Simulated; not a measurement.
# Calculated records

## BP (F-43m):V_B-O_P (0), core-level shifts

The cell holds 63 atoms: 31 B, 31 P and 1 O. Cell: a = 9.073 Å, b = 9.073 Å, c = 9.073 Å, α = 90.0°, β = 90.0°, γ = 90.0°. It derives from BP (space group F-43m). Nearest the centre at fractional (0.438, 0.438, 0.438): O8 at 1.40 Å, B12 at 2.32 Å, B34 at 2.32 Å, B19 at 2.32 Å, P46 at 2.54 Å, P31 at 2.54 Å, P53 at 2.54 Å, P14 at 3.27 Å.

| Item | Value |
| --- | --- |
| method | plane-wave PAW DFT, r2SCAN; core-level binding energies by total-energy differences with a full core hole, atom by atom |
| program | unnamed code |
| settings | cutoff 500 eV, 1×1×1 k-mesh, smearing width 0.01 eV, host energy dense -458.344 eV/atom, host miss at planned k 0.108192 eV/atom, planned k 1x1x1 Gamma-centred, labelled P_a: 62, B_b: 0, O_c: 7, B_d: 11, P_e: 45, P_f: 13, B_g: 41, PAW set soft 2, cell from the host's, relaxed in a run of its own |
| cost | 1 run, 4.7 min in all on 4 threads of Arm Neoverse V1, shared host (the runs of this entry) |
| notes | In doubt: the core-hole state may not be the lowest, which bears on core levels. The run is spin-polarised, with a total moment of 2.00 μB a cell (absolute 2.28). One k-point samples the zone, so gaps and level spacings can miss the band edges. The program’s warnings: locked moment state unchecked and stability check not made. Keep in mind: sampling at the zone centre alone can move energies of charged and open-shell states by tenths of an eV or more in cells of this size; r2SCAN makes the gap too small and tends to spread out bound carriers. |
| shift of B 1s on B12, 2.3 Å from the centre | +1.59 eV |
| shift of P 2p on P46, 2.5 Å from the centre | -1.10 eV |
| shift of B 1s on B42, 3.3 Å from the centre | -0.12 eV |
| shift of P 2p on P14, 3.3 Å from the centre | +0.04 eV |

The largest shift is +1.59 eV, on B12: a higher binding energy, as for an atom that has lost valence charge or screens less. Total-energy differences hold the final-state screening. The far atom is only some ångströms off, so it stands for the bulk roughly; holes see their images.

[Hosts, paths, dates, database ids (printed as entryN), source tags and the programs' standing remarks are cut or masked in the printed files.]
